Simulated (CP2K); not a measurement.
# NEXAFS of phosphoric acid from linear-response TDDFT

Aim: the absorption lines of gas-phase phosphoric acid (P L₂,₃ and O K edges), atom by atom, and how they depend on functional, basis and the core-level correction.

Calculated with CP2K 2026.2; linear-response TDDFT with core-valence separation, all-electron GAPW.

**1. Starting point**

Bond lengths: O1–P2 1.590 Å, P2–O3 1.590 Å, P2–O4 1.590 Å, P2–O5 1.483 Å, O1–H6 0.974 Å, O3–H7 0.974 Å, O4–H8 0.974 Å. Angles: O1–P2–O3 102.2°, O1–P2–O4 102.2°, O1–P2–O5 116.0°, O3–P2–O4 102.2°, O3–P2–O5 116.0°, O4–P2–O5 116.0°, P2–O1–H6 111.1°, P2–O3–H7 111.1°, P2–O4–H8 111.1°.

**2. Geometry**

The start structure is a rough guess, built from the bonding pattern.

Contents of run.inp:

```
&GLOBAL
  PROJECT mol
  RUN_TYPE GEO_OPT
  PRINT_LEVEL LOW
  PREFERRED_DIAG_LIBRARY SCALAPACK
&END GLOBAL
&MOTION
  &GEO_OPT
    OPTIMIZER BFGS
    MAX_ITER 60
    MAX_FORCE 6.0E-4
    MAX_DR 6.0E-3
    RMS_DR 3.0E-3
  &END GEO_OPT
&END MOTION
&FORCE_EVAL
  &DFT
    BASIS_SET_FILE_NAME BASIS_MOLOPT_UZH
    POTENTIAL_FILE_NAME POTENTIAL_UZH
    CHARGE 0
    &MGRID
      CUTOFF 320
      REL_CUTOFF 40
    &END MGRID
    &SCF
      EPS_SCF 1.0E-6
      MAX_SCF 60
    &END SCF
    &XC
      &XC_FUNCTIONAL PBE
      &END XC_FUNCTIONAL
    &END XC
  &END DFT
  &SUBSYS
    &CELL
      ABC 11 11 11
      PERIODIC XYZ
    &END CELL
    &TOPOLOGY
      &CENTER_COORDINATES
      &END CENTER_COORDINATES
    &END TOPOLOGY
    &COORD
      O    -0.968300   -0.895500   -0.719300
      P    -0.121400    0.137300    0.142900
      O     0.957700   -0.805700    0.830900
      O     0.740000    0.876400   -0.970200
      O    -0.895900    1.013100    1.054500
      H    -1.630800   -0.436000   -1.265400
      H     0.544100   -1.385700    1.494800
      H     1.374500    1.496200   -0.568300
    &END COORD
    &KIND O
      BASIS_SET TZV2P-MOLOPT-PBE-GTH-q6
      POTENTIAL GTH-PBE-q6
    &END KIND
    &KIND P
      BASIS_SET TZV2P-MOLOPT-PBE-GTH-q5
      POTENTIAL GTH-PBE-q5
    &END KIND
    &KIND H
      BASIS_SET TZV2P-MOLOPT-PBE-GTH-q1
      POTENTIAL GTH-PBE-q1
    &END KIND
  &END SUBSYS
&END FORCE_EVAL
```

The run is started by

```console
> OMP_NUM_THREADS=2 cp2k.psmp -i run.inp -o run.out
```

Numbers of over 12 decimals in the logs are rounded to 6 here.

What it wrote:

```text
 [... set-up and first SCF ...]
    14 DIIS/Diag.  0.23E-06    0.4     0.00000035       -72.6026933865 -2.79E-12
  *** SCF run converged in    14 steps ***
  Electronic density on regular grids:        -32.0000000160       -0.0000000160
  Core density on regular grids:               31.9999999986       -0.0000000014
  Total charge density on r-space grids:       -0.0000000174
  Total charge density g-space grids:          -0.0000000174
  Overlap energy of the core charge distribution:               2.55254e-07
[...]
Total charge density on r-space grids:        0.0000003636
  Total charge density g-space grids:           0.0000003636
  Overlap energy of the core charge distribution:               2.97821e-07
  Self energy of the core charge distribution:               -186.781608
  Core Hamiltonian energy:                                     52.988662
  Hartree energy:                                              78.172377
  Exchange-correlation energy:                                -16.986806
  Total energy:                                               -72.607376
 ENERGY| Total FORCE_EVAL ( QS ) energy [hartree]            -72.607376
```

It took 2.2 min on 2 threads of Arm Neoverse V2, shared host; peak memory 0.73 GiB.

The optimisation converged. Bond lengths (Å): O1–P2 1.596, P2–O3 1.598, P2–O4 1.598, P2–O5 1.471, O–H 0.974.

**3. P L₂,₃ edge, PBEh(45%), aug-cc-pVDZ**

One atom of each bonding pattern is excited: P2 (bonded to 4 O).

Contents of run.inp:

```
&GLOBAL
  PROJECT mol
  RUN_TYPE ENERGY
  PRINT_LEVEL LOW
  PREFERRED_DIAG_LIBRARY SCALAPACK
&END GLOBAL
&FORCE_EVAL
  &DFT
    BASIS_SET_FILE_NAME EMSL_BASIS_SETS
    POTENTIAL_FILE_NAME POTENTIAL
    AUTO_BASIS RI_XAS MEDIUM
    CHARGE 0
    &MGRID
      CUTOFF 300
      REL_CUTOFF 50
      NGRIDS 5
    &END MGRID
    &QS
      METHOD GAPW
    &END QS
    &POISSON
      PERIODIC NONE
      PSOLVER WAVELET
    &END POISSON
    &SCF
      SCF_GUESS ATOMIC
      EPS_SCF 1.0E-07
      MAX_SCF 60
    &END SCF
    &RELATIVISTIC
      METHOD ZORA
      ZORA_TYPE MP
      TRANSFORMATION ATOM
    &END RELATIVISTIC
    &XC
      &XC_FUNCTIONAL
        &HYB_GGA_XC_PBEH
          _BETA 0.45
        &END HYB_GGA_XC_PBEH
      &END XC_FUNCTIONAL
      &HF
        FRACTION 0.45
        &MEMORY
          MAX_MEMORY 3600
        &END MEMORY
      &END HF
    &END XC
    &XAS_TDP
      &DONOR_STATES
        DEFINE_EXCITED BY_INDEX
        ATOM_LIST 2
        STATE_TYPES 2p
        N_SEARCH 9
        LOCALIZE
      &END DONOR_STATES
      TAMM_DANCOFF T
      N_EXCITED 16
      EXCITATIONS RCS_SINGLET
      EXCITATIONS RCS_TRIPLET
      SOC
      GRID P 150 200
      &KERNEL
        RI_REGION 3
        &XC_FUNCTIONAL
          &HYB_GGA_XC_PBEH
            _BETA 0.45
          &END HYB_GGA_XC_PBEH
        &END XC_FUNCTIONAL
        &EXACT_EXCHANGE
          FRACTION 0.45
        &END EXACT_EXCHANGE
      &END KERNEL
    &END XAS_TDP
    &LOCALIZE
    &END LOCALIZE
  &END DFT
  &SUBSYS
    &CELL
      ABC 11 11 11
      PERIODIC NONE
    &END CELL
    &TOPOLOGY
      &CENTER_COORDINATES
      &END CENTER_COORDINATES
    &END TOPOLOGY
    &COORD
      O    -0.940376   -0.906974   -0.815384
      P    -0.083360    0.085294    0.095044
      O     0.986563   -0.905907    0.748356
      O     0.804713    0.840148   -0.997719
      O    -0.847401    0.931906    1.023624
      H    -1.798012   -0.508606   -1.049574
      H     0.695890   -1.197940    1.630994
      H     1.181982    1.662078   -0.635341
    &END COORD
    &KIND O
      BASIS_SET aug-cc-pVDZ
      POTENTIAL ALL
    &END KIND
    &KIND P
      BASIS_SET aug-cc-pVDZ
      POTENTIAL ALL
    &END KIND
    &KIND H
      BASIS_SET aug-cc-pVDZ
      POTENTIAL ALL
    &END KIND
  &END SUBSYS
&END FORCE_EVAL
```

What it wrote:

```text
[banner, memory and clock lines left out]
 [... set-up lines ...]
 [... banner ...]
 TOTAL NUMBERS AND MAXIMUM NUMBERS
  Total number of            - Atomic kinds:                                   3
                             - Atoms:                                          8
                             - Shell sets:                                    55
                             - Shells:                                        62
                             - Primitive Cartesian functions:                113
                             - Cartesian basis functions:                    156
                             - Spherical basis functions:                    146
  Maximum angular momentum of the orbital basis functions:                     2
 SCF PARAMETERS         Density guess:                                    ATOMIC
                        max_scf:                                              60
                        max_scf_history:                                       0
                        max_diis:                                              4
                        eps_scf:                                        1.00E-07
                        eps_scf_history:                                0.00E+00
                        eps_diis:                                       1.00E-01
                        eps_eigval:                                     1.00E-05
                        level_shift [a.u.]:                             0.000000
                        Mixing method:                           DIRECT_P_MIXING
                        No outer SCF
 Extrapolation method: initial_guess
 Number of electrons:                                                         50
 Number of occupied orbitals:                                                 25
 Number of molecular orbitals:                                                25
 Number of orbital functions:                                                146
 Number of independent orbital functions:                                    146
 SCF WAVEFUNCTION OPTIMIZATION
  Step     Update method      Time    Convergence         Total energy    Change
     1 P_Mix/Diag. 0.40E+00    6.6     0.56871079      -646.3397155131 -6.46E+02
     2 P_Mix/Diag. 0.40E+00    1.2     0.29842011      -645.7716311547  5.68E-01
     3 P_Mix/Diag. 0.40E+00    1.2     0.18526619      -645.5035639267  2.68E-01
     4 P_Mix/Diag. 0.40E+00    1.2     0.11984988      -645.3734096747  1.30E-01
     5 P_Mix/Diag. 0.40E+00    1.2     0.07844628      -645.3068085848  6.66E-02
     6 DIIS/Diag.  0.35E-02    1.2     0.06056605      -645.2711345804  3.57E-02
     7 DIIS/Diag.  0.22E-03    1.2     0.00046295      -645.2240577153  4.71E-02
     8 DIIS/Diag.  0.14E-03    1.2     0.00008129      -645.2240581048 -3.90E-07
     9 DIIS/Diag.  0.20E-03    1.2     0.00005980      -645.2240581110 -6.24E-09
    10 DIIS/Diag.  0.28E-04    1.2     0.00001097      -645.2240581391 -2.81E-08
    11 DIIS/Diag.  0.15E-04    1.2     0.00000515      -645.2240581396 -4.77E-10
    12 DIIS/Diag.  0.59E-05    1.2     0.00000151      -645.2240581397 -7.74E-11
    13 DIIS/Diag.  0.49E-06    1.2     0.00000052      -645.2240581397 -1.39E-11
    14 DIIS/Diag.  0.16E-06    1.2     0.00000011      -645.2240581397 -1.14E-13
    15 DIIS/Diag.  0.13E-06    1.2     0.00000003      -645.2240581397 -9.09E-13
  *** SCF run converged in    15 steps ***
  Electronic density on regular grids:        -36.0092811780       13.9907188220
  Core density on regular grids:               50.0000000000       -0.0000000000
  Hard and soft densities (Lebedev):         -149.3595211089     -135.3688018490
  Total Rho_soft + Rho1_hard - Rho1_soft      -50.0000004379
  Total charge density (r-space):              -0.0000004379
  Total Rho_soft + Rho0_soft (g-space):        -0.0000004366
  Overlap energy of the core charge distribution:               1.15729e-06
  Self energy of the core charge distribution:               -443.479643
  Core Hamiltonian energy:                                   -219.098545
  Hartree energy:                                             124.276437
  Exchange-correlation energy:                                -11.988392
  Hartree-Fock Exchange energy:                               -25.563026
  GAPW| Exc from hard and soft atomic rho1:                   -20.965993
  GAPW| local Eh = 1 center integrals:                        -48.404897
  Total energy:                                              -645.224058
  !===========================================================================!
  !                              XAS TDP                                      !
  !    Starting TDDFPT driven X-rays absorption spectroscopy calculations     !
  !===========================================================================!
  # Create and initialize the XAS_TDP environment
 LOCALIZE| The spread relative to a set of orbitals is computed
 LOCALIZE| Orbitals to be localized: Those with index between          1 and        9
 LOCALIZE| Spread defined by the Berry phase operator
 LOCALIZE| Optimal unitary transformation generated by Jacobi algorithm
  XAS_TDP| Reference calculation: Restricted Closed-Shell Kohn-Sham
  XAS_TDP| Tamm-Dancoff Approximation (TDA): On
  XAS_TDP| Transition Dipole Representation: VELOCITY
  XAS_TDP| EPS_PGF_XAS: 1.0E-05 (= EPS_PGF_ORB)
  XAS_TDP| EPS_FILTER: 1.0E-10
  XAS_TDP| Radial Grid(s) Info: Kind,  na,  nr
                                   P, 150, 200
  XAS_TDP| RI Region's Radius:  3.00 Ang
  XAS_TDP| XC Kernel Functional(s) used for the kernel:
 [... set-up lines ...]
  XAS_TDP| Exact Exchange Kernel: Yes
  EXACT_EXCHANGE| Scale: 0.450
  EXACT_EXCHANGE| Potential : Coulomb
  EXACT_EXCHANGE| EPS_SCREENING: 1.0E-08
  XAS_TDP| Overlap matrix occupation:  1.00
  # Localizing core orbitals for better identification
    Spread Functional     sum_in -w_i ln(|z_in|^2)    sum_in w_i(1-|z_in|^2)
                          sum_in w_i(1-|z_in|^2)/n
    Initial Spread (Berry) :                 1.4435666376        1.4376781337
                                             0.1597420149
    Localization by iterative Jacobi rotation
    Localization  for spin   1 converged in   7342 iterations
    Spread Functional     sum_in -w_i ln(|z_in|^2)    sum_in w_i(1-|z_in|^2)
                          sum_in w_i(1-|z_in|^2)/n
    Total Spread (Berry) :                   1.1821644868        1.1785216648
                                             0.1309468516
  # Diagonalize localized MOs wrt the KS matrix in the subspace of each excited
    atom for better donor state identification.
  # Assign the relevant subset of the    9  lowest energy MOs to excited atoms
                    Associated    Associated        Distance to   MO spread (Ang^2)
  Spin  MO index    atom index     atom kind    MO center (Ang)   -w_i ln(|z_ij|^2)
     1         1             2             P          1.503E-06           4.052E-03
     1         6             2             P          1.931E-03           8.966E-02
     1         7             2             P          1.362E-04           8.223E-02
     1         8             2             P          1.341E-04           8.224E-02
     1         9             2             P          2.035E-03           8.235E-02
  # Integrating the xc kernel on the atomic grids ...
      Excited atom, natoms in RI_REGION:
                 2                    8
  # Computing the RI 3-center Coulomb integrals ...
  # Computing the RI 3-center Exchange integrals for batch    1(/   1) of 1 atoms of kind: P
  # Start of calculations for donor state of type 2p for atom   2 of kind P
    The following localized MO(s) have been associated with the donor state(s)
    based on the overlap with the components of a minimal STO basis:
                                             Spin   MO index     overlap(sum)
                                                1          7          1.72113
                                                1          8          1.61968
                                                1          9          1.53450
    The next best overlap for spin 1 is 0.00918 for MO with index    6
    Mulliken population analysis retricted to the associated MO(s) yields:
                                                  Spin  MO index     charge
                                                     1         7      1.001
                                                     1         8      1.001
                                                     1         9      1.001
    Calculations done:
    First singlet XAS excitation energy (eV):                136.165303
    First triplet XAS excitation energy (eV):                135.961055
    First SOC XAS excitation energy (eV):                    135.696823
  !===========================================================================!
  !     End of TDDFPT driven X-rays absorption spectroscopy calculations      !
  !===========================================================================!
 ENERGY| Total FORCE_EVAL ( QS ) energy [hartree]           -645.224058
```

Wall time 30 s (2 threads); peak memory 1.3 GiB.

146 basis functions. The leading line of an atom is its first one with 35 % of the strongest within 2.5 eV of its lowest line over the strength cut. The first lines with a strength over 0.0003, states within 0.01 eV together:

```tsv
atom	energy (eV)	states	strength, one atom
P2 (bonded to 4 O)	135.83	3	0.0098
	136.60	3	0.0070
	137.19	2	0.0016
	137.78	2	0.0009
	137.79	2	0.0016
	137.83	2	0.0031
	137.90	2	0.0017
```

Broadened with Gaussians of full width 0.5 eV, alike atoms added (oscillator strength per eV; rows of zeros left out):

```tsv
E (eV)	sum
135.50	0.006
135.75	0.017
136.00	0.013
136.25	0.006
136.50	0.012
136.75	0.011
137.00	0.005
137.25	0.004
137.50	0.007
137.75	0.026
138.00	0.046
138.25	0.040
138.50	0.029
138.75	0.037
139.00	0.033
139.25	0.014
139.50	0.014
139.75	0.019
140.00	0.010
140.25	0.008
140.50	0.012
140.75	0.010
141.00	0.005
141.25	0.002
141.50	0.002
141.75	0.002
```

**4. GW2X correction, P L₂,₃ edge**

Changed: GW2X switched on. The orbitals of the earlier run with this functional and basis are copied in, so most of the SCF is skipped.

Edit run.inp of step 3 so:

```diff
@@ -25,3 +25,3 @@
     &SCF
-      SCF_GUESS ATOMIC
+      SCF_GUESS RESTART
       EPS_SCF 1.0E-07
@@ -72,2 +72,4 @@
       &END KERNEL
+      &GW2X
+      &END GW2X
     &END XAS_TDP
```

What it wrote:

```text
 [... SCF ...]
 Total energy:                                              -645.224058
 [...]
  # Start of calculations for donor state of type 2p for atom   2 of kind P
    The following localized MO(s) have been associated with the donor state(s)
    based on the overlap with the components of a minimal STO basis:
                                             Spin   MO index     overlap(sum)
                                                1          7          1.72113
                                                1          8          1.61968
                                                1          9          1.53450
    The next best overlap for spin 1 is 0.00918 for MO with index    6
    Mulliken population analysis retricted to the associated MO(s) yields:
                                                  Spin  MO index     charge
                                                     1         7      1.001
                                                     1         8      1.001
                                                     1         9      1.001
    - GW2X correction for donor MO with spin  1 and MO index    7:
                             iteration                convergence (eV)
                                     1                        3.165366
                                     2                        4.079526
                                     3                        0.757818
                                     4                        0.038132
[...]
Final GW2X shift for this donor MO (eV):   3.833309
    - GW2X correction for donor MO with spin  1 and MO index    8:
                             iteration                convergence (eV)
[...]
Final GW2X shift for this donor MO (eV):   3.793832
    - GW2X correction for donor MO with spin  1 and MO index    9:
                             iteration                convergence (eV)
[...]
5                        0.053437
                                     6                        0.001932
      Final GW2X shift for this donor MO (eV):   3.899446
    Calculations done:
    First singlet XAS excitation energy (eV):                139.969368
    First triplet XAS excitation energy (eV):                139.790773
    First SOC XAS excitation energy (eV):                    139.530332
    Ionization potentials for XPS (GW2X + SOC):              143.434687
                                                             142.572439
                                                             142.662578
  !===========================================================================!
  !     End of TDDFPT driven X-rays absorption spectroscopy calculations      !
  !===========================================================================!
 ENERGY| Total FORCE_EVAL ( QS ) energy [hartree]           -643.513370
```

Wall time 14 s (2 threads); peak memory 1.3 GiB.

The closing ENERGY line (-643.513 Ha) differs from the SCF total energy (-645.224 Ha); it is printed after the GW2X step and isn't used here.

The lowest line over the strength cut lies at 139.65 eV, against 135.83 eV (PBEh(45%), aug-cc-pVDZ).

Core ionisation energies at this level: P2 142.57/142.66/143.43 eV; the 2p½ level lies 0.82 eV above the 2p3/2 pair.

(Continued in part 2 of 2.)

[Banner, clock and machine lines of the logs are left out without a mark of their own.]

[Logs are printed without paths, hosts, clocks, repeated set-up lines and the standing remarks that a program may print on its own settings, such as how far it seeks lower states.]

[Hosts, paths, dates, database ids (printed as entryN), source tags and the programs' standing remarks are cut or masked in the printed files.]
